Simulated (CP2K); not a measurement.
# Inner-shell spectrum of propene, part 2 of 3

Wanted: line positions and strengths at the C K edge of propene.

CP2K 2026.2; core excitations of propene by linear-response TDDFT with core-valence separation.

So far. Step 2 (Relaxing the start structure): The optimisation converged. Bond lengths (Å): C1–C2 1.498, C2–C3 1.337, C–H 1.090 to 1.101.

**4. GW2X correction, C K edge**

Level of this step: core excitations by linear-response TDDFT with core-valence separation, all-electron GAPW, PBEh(45%), GW2X correction of the core level (CP2K).

Changed: GW2X switched on. The orbitals of the earlier run with this functional and basis are copied in, so most of the SCF is skipped.

Contents of run.inp:

```
&GLOBAL
  PROJECT mol
  RUN_TYPE ENERGY
  PRINT_LEVEL LOW
  PREFERRED_DIAG_LIBRARY SCALAPACK
&END GLOBAL
&FORCE_EVAL
  &DFT
    BASIS_SET_FILE_NAME EMSL_BASIS_SETS
    POTENTIAL_FILE_NAME POTENTIAL
    AUTO_BASIS RI_XAS MEDIUM
    CHARGE 0
    &MGRID
      CUTOFF 300
      REL_CUTOFF 50
      NGRIDS 5
    &END MGRID
    &QS
      METHOD GAPW
    &END QS
    &POISSON
      PERIODIC NONE
      PSOLVER WAVELET
    &END POISSON
    &SCF
      SCF_GUESS RESTART
      EPS_SCF 1.0E-07
      MAX_SCF 60
    &END SCF
    &XC
      &XC_FUNCTIONAL
        &HYB_GGA_XC_PBEH
          _BETA 0.45
        &END HYB_GGA_XC_PBEH
      &END XC_FUNCTIONAL
      &HF
        FRACTION 0.45
        &MEMORY
          MAX_MEMORY 3000
        &END MEMORY
      &END HF
    &END XC
    &XAS_TDP
      &DONOR_STATES
        DEFINE_EXCITED BY_INDEX
        ATOM_LIST 1 2 3
        STATE_TYPES 1s 1s 1s
        N_SEARCH 3
        LOCALIZE
      &END DONOR_STATES
      TAMM_DANCOFF T
      N_EXCITED 30
      GRID C 150 200
      &KERNEL
        RI_REGION 3
        &XC_FUNCTIONAL
          &HYB_GGA_XC_PBEH
            _BETA 0.45
          &END HYB_GGA_XC_PBEH
        &END XC_FUNCTIONAL
        &EXACT_EXCHANGE
          FRACTION 0.45
        &END EXACT_EXCHANGE
      &END KERNEL
      &GW2X
      &END GW2X
    &END XAS_TDP
    &LOCALIZE
    &END LOCALIZE
  &END DFT
  &SUBSYS
    &CELL
      ABC 13 13 13
      PERIODIC NONE
    &END CELL
    &TOPOLOGY
      &CENTER_COORDINATES
      &END CENTER_COORDINATES
    &END TOPOLOGY
    &COORD
      C    -1.115567    0.100461   -0.200331
      C     0.195436   -0.034882    0.511505
      C     1.388488   -0.112644   -0.086448
      H    -1.787779   -0.737329    0.043256
      H    -1.640722    1.018529    0.107157
      H    -0.981050    0.129027   -1.290109
      H     0.150028   -0.071075    1.604870
      H     1.479662   -0.080974   -1.174590
      H     2.311504   -0.211113    0.484690
    &END COORD
    &KIND C
      BASIS_SET aug-cc-pVDZ
      POTENTIAL ALL
    &END KIND
    &KIND H
      BASIS_SET aug-cc-pVDZ
      POTENTIAL ALL
    &END KIND
  &END SUBSYS
&END FORCE_EVAL
```

Launch:

```
OMP_NUM_THREADS=2 cp2k.psmp -i run.inp -o run.out
```

Numbers of over 12 decimals in the logs are rounded to 6 here.

The log of the run:

```text
 [... SCF ...]
 Total energy:                                              -117.784596
 [...]
  # Start of calculations for donor state of type 1s for atom   2 of kind C
    The following localized MO(s) have been associated with the donor state(s)
    based on the overlap with the components of a minimal STO basis:
                                             Spin   MO index     overlap(sum)
                                                1          1          0.98745
    The next best overlap for spin 1 is 0.00000 for MO with index    1
    Mulliken population analysis retricted to the associated MO(s) yields:
                                                  Spin  MO index     charge
                                                     1         1      0.987
    - GW2X correction for donor MO with spin  1 and MO index    1:
                             iteration                convergence (eV)
                                     1                       11.162647
                                     2                        1.858813
                                     3                        0.021252
                                     4                        0.000003
      Final GW2X shift for this donor MO (eV):   6.060520
    Calculations done:
    First singlet XAS excitation energy (eV):                287.306392
    Ionization potentials for XPS (GW2X):                    292.119836
  # Start of calculations for donor state of type 1s for atom   3 of kind C
    The following localized MO(s) have been associated with the donor state(s)
    based on the overlap with the components of a minimal STO basis:
                                             Spin   MO index     overlap(sum)
                                                1          3          0.98819
    The next best overlap for spin 1 is 0.00000 for MO with index    1
    Mulliken population analysis retricted to the associated MO(s) yields:
                                                  Spin  MO index     charge
                                                     1         3      0.988
    - GW2X correction for donor MO with spin  1 and MO index    3:
                             iteration                convergence (eV)
[...]
Final GW2X shift for this donor MO (eV):   6.178079
    Calculations done:
    First singlet XAS excitation energy (eV):                287.253546
    Ionization potentials for XPS (GW2X):                    291.796829
  # Computing the RI 3-center Exchange integrals for batch    2(/   2) of 1 atoms of kind: C
  # Start of calculations for donor state of type 1s for atom   1 of kind C
    The following localized MO(s) have been associated with the donor state(s)
    based on the overlap with the components of a minimal STO basis:
                                             Spin   MO index     overlap(sum)
                                                1          2          0.98972
    The next best overlap for spin 1 is 0.00000 for MO with index    1
    Mulliken population analysis retricted to the associated MO(s) yields:
                                                  Spin  MO index     charge
                                                     1         2      0.989
    - GW2X correction for donor MO with spin  1 and MO index    2:
                             iteration                convergence (eV)
[...]
2                        1.371104
                                     3                        0.009646
      Final GW2X shift for this donor MO (eV):   6.444883
    Calculations done:
    First singlet XAS excitation energy (eV):                290.125723
    Ionization potentials for XPS (GW2X):                    292.189269
  !===========================================================================!
  !     End of TDDFPT driven X-rays absorption spectroscopy calculations      !
  !===========================================================================!
 ENERGY| Total FORCE_EVAL ( QS ) energy [hartree]           -117.079161
```

Wall time 17 s (2 threads of Arm Neoverse V2, shared host); peak memory 1.4 GiB.

The closing ENERGY line (-117.079 Ha) differs from the SCF total energy (-117.785 Ha); it is printed after the GW2X step and isn't used here.

Against PBEh(45%) in aug-cc-pVDZ, the leading lines move by +6.45 eV (C1, to 290.89), +6.06 eV (C2, to 287.31) and +6.18 eV (C3, to 287.25).

```
atom  GW2X shift (eV)  core ionisation energy (eV)  leading line (eV)  term value (eV)
  C1             6.44                       292.19             290.89             1.30
  C2             6.06                       292.12             287.31             4.81
  C3             6.18                       291.80             287.25             4.55
```

**5. Another functional, C K edge**

Changed: functional from PBEh(45%) to BHandHLYP.

Contents of run.inp:

```
&GLOBAL
  PROJECT mol
  RUN_TYPE ENERGY
  PRINT_LEVEL LOW
  PREFERRED_DIAG_LIBRARY SCALAPACK
&END GLOBAL
&FORCE_EVAL
  &DFT
    BASIS_SET_FILE_NAME EMSL_BASIS_SETS
    POTENTIAL_FILE_NAME POTENTIAL
    AUTO_BASIS RI_XAS MEDIUM
    CHARGE 0
    &MGRID
      CUTOFF 300
      REL_CUTOFF 50
      NGRIDS 5
    &END MGRID
    &QS
      METHOD GAPW
    &END QS
    &POISSON
      PERIODIC NONE
      PSOLVER WAVELET
    &END POISSON
    &SCF
      SCF_GUESS ATOMIC
      EPS_SCF 1.0E-07
      MAX_SCF 60
    &END SCF
    &XC
      &XC_FUNCTIONAL
        &HYB_GGA_XC_BHANDHLYP
        &END HYB_GGA_XC_BHANDHLYP
      &END XC_FUNCTIONAL
      &HF
        FRACTION 0.5
        &MEMORY
          MAX_MEMORY 3000
        &END MEMORY
      &END HF
    &END XC
    &XAS_TDP
      &DONOR_STATES
        DEFINE_EXCITED BY_INDEX
        ATOM_LIST 1 2 3
        STATE_TYPES 1s 1s 1s
        N_SEARCH 3
        LOCALIZE
      &END DONOR_STATES
      TAMM_DANCOFF T
      N_EXCITED 30
      GRID C 150 200
      &KERNEL
        RI_REGION 3
        &XC_FUNCTIONAL
          &HYB_GGA_XC_BHANDHLYP
          &END HYB_GGA_XC_BHANDHLYP
        &END XC_FUNCTIONAL
        &EXACT_EXCHANGE
          FRACTION 0.5
        &END EXACT_EXCHANGE
      &END KERNEL
    &END XAS_TDP
    &LOCALIZE
    &END LOCALIZE
  &END DFT
  &SUBSYS
    &CELL
      ABC 13 13 13
      PERIODIC NONE
    &END CELL
    &TOPOLOGY
      &CENTER_COORDINATES
      &END CENTER_COORDINATES
    &END TOPOLOGY
    &COORD
      C    -1.115567    0.100461   -0.200331
      C     0.195436   -0.034882    0.511505
      C     1.388488   -0.112644   -0.086448
      H    -1.787779   -0.737329    0.043256
      H    -1.640722    1.018529    0.107157
      H    -0.981050    0.129027   -1.290109
      H     0.150028   -0.071075    1.604870
      H     1.479662   -0.080974   -1.174590
      H     2.311504   -0.211113    0.484690
    &END COORD
    &KIND C
      BASIS_SET aug-cc-pVDZ
      POTENTIAL ALL
    &END KIND
    &KIND H
      BASIS_SET aug-cc-pVDZ
      POTENTIAL ALL
    &END KIND
  &END SUBSYS
&END FORCE_EVAL
```

The log of the run:

```text
 [... SCF ...]
 Total energy:                                              -117.836236
 [...]
  # Start of calculations for donor state of type 1s for atom   2 of kind C
    The following localized MO(s) have been associated with the donor state(s)
    based on the overlap with the components of a minimal STO basis:
                                             Spin   MO index     overlap(sum)
                                                1          1          0.98719
[...]
Mulliken population analysis retricted to the associated MO(s) yields:
                                                  Spin  MO index     charge
                                                     1         2      0.989
    Calculations done:
    First singlet XAS excitation energy (eV):                285.805341
  !===========================================================================!
  !     End of TDDFPT driven X-rays absorption spectroscopy calculations      !
  !===========================================================================!
 ENERGY| Total FORCE_EVAL ( QS ) energy [hartree]           -117.836236
```

It took 43 s on 2 threads; peak memory 1.4 GiB.

Against PBEh(45%) in aug-cc-pVDZ, the leading lines move by +2.03 eV (C2, to 283.28) and +2.10 eV (C3, to 283.17); the strength of C2's goes from 0.0557 to 0.0587. For C1 the rule picks another line of the list in the two runs, so no shift is given.

**6. Another basis, C K edge**

Changed: basis from aug-cc-pVDZ to 6-311G**.

Contents of run.inp:

```
&GLOBAL
  PROJECT mol
  RUN_TYPE ENERGY
  PRINT_LEVEL LOW
  PREFERRED_DIAG_LIBRARY SCALAPACK
&END GLOBAL
&FORCE_EVAL
  &DFT
    BASIS_SET_FILE_NAME EMSL_BASIS_SETS
    POTENTIAL_FILE_NAME POTENTIAL
    AUTO_BASIS RI_XAS MEDIUM
    CHARGE 0
    &MGRID
      CUTOFF 300
      REL_CUTOFF 50
      NGRIDS 5
    &END MGRID
    &QS
      METHOD GAPW
    &END QS
    &POISSON
      PERIODIC NONE
      PSOLVER WAVELET
    &END POISSON
    &SCF
      SCF_GUESS ATOMIC
      EPS_SCF 1.0E-07
      MAX_SCF 60
    &END SCF
    &XC
      &XC_FUNCTIONAL
        &HYB_GGA_XC_PBEH
          _BETA 0.45
        &END HYB_GGA_XC_PBEH
      &END XC_FUNCTIONAL
      &HF
        FRACTION 0.45
        &MEMORY
          MAX_MEMORY 3000
        &END MEMORY
      &END HF
    &END XC
    &XAS_TDP
      &DONOR_STATES
        DEFINE_EXCITED BY_INDEX
        ATOM_LIST 1 2 3
        STATE_TYPES 1s 1s 1s
        N_SEARCH 3
        LOCALIZE
      &END DONOR_STATES
      TAMM_DANCOFF T
      N_EXCITED 30
      GRID C 150 200
      &KERNEL
        RI_REGION 3
        &XC_FUNCTIONAL
          &HYB_GGA_XC_PBEH
            _BETA 0.45
          &END HYB_GGA_XC_PBEH
        &END XC_FUNCTIONAL
        &EXACT_EXCHANGE
          FRACTION 0.45
        &END EXACT_EXCHANGE
      &END KERNEL
    &END XAS_TDP
    &LOCALIZE
    &END LOCALIZE
  &END DFT
  &SUBSYS
    &CELL
      ABC 13 13 13
      PERIODIC NONE
    &END CELL
    &TOPOLOGY
      &CENTER_COORDINATES
      &END CENTER_COORDINATES
    &END TOPOLOGY
    &COORD
      C    -1.115567    0.100461   -0.200331
      C     0.195436   -0.034882    0.511505
      C     1.388488   -0.112644   -0.086448
      H    -1.787779   -0.737329    0.043256
      H    -1.640722    1.018529    0.107157
      H    -0.981050    0.129027   -1.290109
      H     0.150028   -0.071075    1.604870
      H     1.479662   -0.080974   -1.174590
      H     2.311504   -0.211113    0.484690
    &END COORD
    &KIND C
      BASIS_SET 6-311G**
      POTENTIAL ALL
    &END KIND
    &KIND H
      BASIS_SET 6-311G**
      POTENTIAL ALL
    &END KIND
  &END SUBSYS
&END FORCE_EVAL
```

The log of the run:

```text
 [... SCF ...]
 Total energy:                                              -117.800661
 [...]
  # Start of calculations for donor state of type 1s for atom   2 of kind C
    The following localized MO(s) have been associated with the donor state(s)
    based on the overlap with the components of a minimal STO basis:
                                             Spin   MO index     overlap(sum)
                                                1          1          0.99954
[...]
Mulliken population analysis retricted to the associated MO(s) yields:
                                                  Spin  MO index     charge
                                                     1         2      1.000
    Calculations done:
    First singlet XAS excitation energy (eV):                283.567355
  !===========================================================================!
  !     End of TDDFPT driven X-rays absorption spectroscopy calculations      !
  !===========================================================================!
 ENERGY| Total FORCE_EVAL ( QS ) energy [hartree]           -117.800661
```

Elapsed: 30 s, on 2 threads; peak memory 1.2 GiB.

Against PBEh(45%) in aug-cc-pVDZ, the leading lines move by +0.36 eV (C1, to 284.80), -0.27 eV (C2, to 280.98) and -0.32 eV (C3, to 280.75); the strength of C1's goes from 0.0174 to 0.0373. The next line of C1 over the strength cut lies 0.29 eV higher, against 0.18.

```
                    atom  energy (eV)  states  strength, one atom
C1 (bonded to C and 3 H)       284.23       1              0.0111
                               284.80       1              0.0373
                               285.09       1              0.0429
                               286.25       1              0.0031
C2 (bonded to 2 C and H)       280.98       1              0.0576
                               284.62       1              0.0229
                               286.44       1              0.0072
                               287.56       1              0.0081
C3 (bonded to C and 2 H)       280.75       1              0.0512
                               284.38       1              0.0131
                               284.65       1              0.0322
                               286.00       1              0.0031
```

[end of part 2 of 3]

[Banner, clock and machine lines of the logs are left out without a mark of their own.]

[Logs are printed without paths, hosts, clocks, repeated set-up lines and the standing remarks that a program may print on its own settings, such as how far it seeks lower states.]

[Hosts, paths, dates, database ids (printed as entryN), source tags and the programs' standing remarks are cut or masked in the printed files.]
